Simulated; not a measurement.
# 1T-SnBr2 monolayer in a perpendicular field, part 3 of 3

What dipole does a perpendicular field induce in the 1T-SnBr2 monolayer, and does the gap follow? A positive field points along +c.

Plane-wave DFT, PBE-D3(BJ), built-in PAW (set soft_1); PAW set soft_1.

So far, gap on the k-mesh (eV): 2.27 in steps 2, 3 and 4.

## Step 5: Atoms held, field -0.1 V/Å

The input, input.yaml:

```yaml
crystal:
  lattice:
    - [4.3002930644, 0.0, 0.0]
    - [-2.1501465322, 3.7241630375, 0.0]
    - [0.0, 0.0, 21.3971249682]
  atoms:
    - { symbol: Br, position: [0.6666666667, 0.3333333333, 0.4206172564] }
    - { symbol: Sn, position: [0.0, 0.0, 0.5] }
    - { symbol: Br, position: [0.3333333333, 0.6666666667, 0.5793827436] }
kpoints:
  mp_grid: { grid: [18, 18, 1] }
  band_path:
    path: [[0, 0, 0], [0.5, 0, 0], [0.33333333, 0.33333333, 0], [0, 0, 0]]
    npoints: 16
hamiltonian:
  xc: pbe
  dispersion: d3bj
  pseudopotentials: { kind: paw, paw: { folder: soft_1 } }
scf:
  occupations: { method: fermi_dirac, width: 0.02585 }
  convergence: { dr2_threshold: 1.0e-10 }
efield:
  axis: 3
  dipole_correction: true
  ramp_position: 0.9486
  ramp_width: 0.1028
  amplitude: -0.1
output:
  write_potential: true
  write_density: true
  volumetric_format: npy
```

On the command line:

```console
$ dft run input.yaml --threads 2 --pin off --max-ram 3072MiB --backend cpu --events-out ev --progress --plain --runs-dir out
```

Numbers of over 12 decimals in the logs are rounded to 6 here.

The log of the run:

```text
[...]
Crystal: 3 atoms, lattice volume = 342.675 Å³
Basis set: ecut = 420 eV, 6665 PW (Γ)
Bands: 18, of which v1, the nominal top of the filled ones, is band 14 counted from 1 (13 counted from 0)
Symmetry: 6 space group operations
k-points: 37 of 324 (time reversal used)
[...]
--- Band table (eV; the first three rows and the last of 37) ---
  k-point 0: bands = [... 10 lower, -5.0721, -4.9362, -4.9362, -3.9549, -1.2447, 0.2461, 0.2461, 2.2297]
  k-point 1: bands = [... 10 lower, -5.1252, -4.9841, -4.9127, -3.8769, -1.1463, 0.1886, 0.2731, 2.2740]
  k-point 2: bands = [... 10 lower, -5.1717, -5.1081, -4.8871, -3.7234, -0.9009, 0.0799, 0.3471, 2.3855]
  k-point 36: bands = [... 10 lower, -6.2740, -5.1277, -5.1115, -3.5160, 0.4280, 0.4296, 1.1173, 4.2301]
[key lines of the parts left out:]
SCF converged after 11 iterations
Free energy (F): -11593.528962 eV
Fermi energy:    -2.332281 eV
Dipole field:    D = -0.022786 V/Å  (p = -0.043151 e·Å, saw-weighted, corrected)
```

Elapsed: 19 s, on 2 threads of Arm Neoverse V1, shared host; peak memory 0.59 GiB.

The dipole is -0.0432 e·Å, and the gap 2.271 eV.

## Step 6: Response, atoms held

This step: plane-wave DFT, PBE-D3(BJ), built-in PAW (set soft_1); response to a field along the normal, atoms held; PAW set soft_1.

The dipoles give the slope, and the difference of two potentials shows where the field is screened.

Numbers from this step:

| Item | Value |
| --- | --- |
| equivalent conductor thickness p/(ε₀AE) | 4.876 Å |
| distance between the outer atoms | 3.397 Å |

The dipole of the cell by applied field:

```
applied field (V/Å)  dipole of the cell (e·Å)
            -0.1000                   -0.0432
             0.0000                   -1.6e-6
             0.1000                    0.0432
```

Local field over the applied field, running mean. From the potentials at -0.1 and 0.1 V/Å; running mean over 2.5 Å. The local field over applied field by z:

z (Å), local field over applied field and a bar:
```
     4.01      1.000 ##############################
     4.31      1.000 ##############################
     4.75      0.999 ##############################
     5.05      0.998 ##############################
     5.50      0.993 ##############################
     5.80      0.986 ##############################
     6.24      0.964 #############################
     6.54      0.935 ############################
     6.84      0.888 ##########################
     7.28      0.781 #######################
     7.58      0.693 ####################
     8.02      0.548 ###############
     8.32      0.449 ############
     8.77      0.308 #######
     9.06      0.230 #####
     9.36      0.173 ###
     9.81      0.125 #
    10.10      0.107 
    10.55      0.094 
    10.85      0.094 
    11.29      0.107 
    11.59      0.125 #
    12.04      0.173 ###
    12.33      0.230 #####
    12.63      0.308 #######
    13.08      0.449 ############
    13.37      0.548 ###############
    13.82      0.693 ####################
    14.12      0.781 #######################
    14.56      0.888 ##########################
    14.86      0.935 ############################
    15.16      0.964 #############################
    15.60      0.986 ##############################
    15.90      0.993 ##############################
    16.34      0.998 ##############################
    16.64      0.999 ##############################
    17.09      1.000 ##############################
    17.39      1.000 ##############################
```

Electrons, planar mean, per unit field. The induced electron density by z:

```
z (Å)  induced electron density (e/Å³ per V/Å)
 4.01                                   6.4e-7
 4.31                                   1.4e-6
 4.75                                   4.3e-6
 5.05                                   9.1e-6
 5.50                                   2.8e-5
 5.80                                   5.7e-5
 6.24                                   1.6e-4
 6.54                                   3.1e-4
 6.84                                   5.8e-4
 7.28                                  0.00137
 7.58                                  0.00221
 8.02                                  0.00328
 8.32                                  0.00285
 8.77                                  0.00137
 9.06                                   9.7e-4
 9.36                                   7.5e-4
 9.81                                   5.6e-5
10.10                                  -3.5e-4
10.55                                  -2.0e-4
10.85                                   2.0e-4
11.29                                   3.5e-4
11.59                                  -5.6e-5
12.04                                  -7.5e-4
12.33                                  -9.7e-4
12.63                                 -0.00137
13.08                                 -0.00285
13.37                                 -0.00328
13.82                                 -0.00221
14.12                                 -0.00137
14.56                                  -5.8e-4
14.86                                  -3.1e-4
15.16                                  -1.6e-4
15.60                                  -5.7e-5
15.90                                  -2.8e-5
16.34                                  -9.1e-6
16.64                                  -4.3e-6
17.09                                  -1.4e-6
17.39                                  -6.4e-7
```

The smaller of the gaps on the path and on the k-mesh, counted as 0 under 0.03 eV. The gap stays at 2.27 eV for applied field from -0.1 to 0.1 V/Å.

By hand: between -0.1 and 0.1 V/Å the dipole changes by 0.08630 e·Å, a slope of 0.4315 e·Å²/V. A perfect conductor of thickness t has p = ε₀AEt, so t = 180.95 × 0.4315 / 16.015 = 4.88 Å (e/ε₀ = 180.95 V·Å, A in Å²).

The induced dipole is that of a conductor 4.88 Å thick.

## Step 7: What came out

| Quantity | Value |
| --- | --- |
| gap without field | 2.27 eV |
| ionisation energy, upper face | 6.48 eV |
| electron affinity, upper face | 4.21 eV |
| equivalent conductor thickness, atoms held | 4.88 Å |

In words: The induced dipole equals that of a perfect conductor 4.88 Å thick, while the outer atoms lie 3.40 Å apart; an out-of-plane ε follows only once a thickness t is chosen, by 1 − 1/ε = 4.88 Å / t. The gap stays within 0.01 eV of 2.27 eV over the fields run, up to 0.1 V/Å in size. Semilocal functionals give gaps that are too small, and excitons are not included. Spin-orbit coupling is left out, which matters for the bands of elements this heavy.

[Logs are printed without paths, hosts, clocks, repeated set-up lines and the standing remarks that a program may print on its own settings, such as how far it seeks lower states.]

[Hosts, paths, dates, database ids (printed as entryN), source tags and the programs' standing remarks are cut or masked in the printed files.]

[Maps of the electrostatic potential energy from the program leave out the sawtooth potential of an applied field or a dipole correction, so their vacuum need not be flat; planar profiles and work functions include it.]
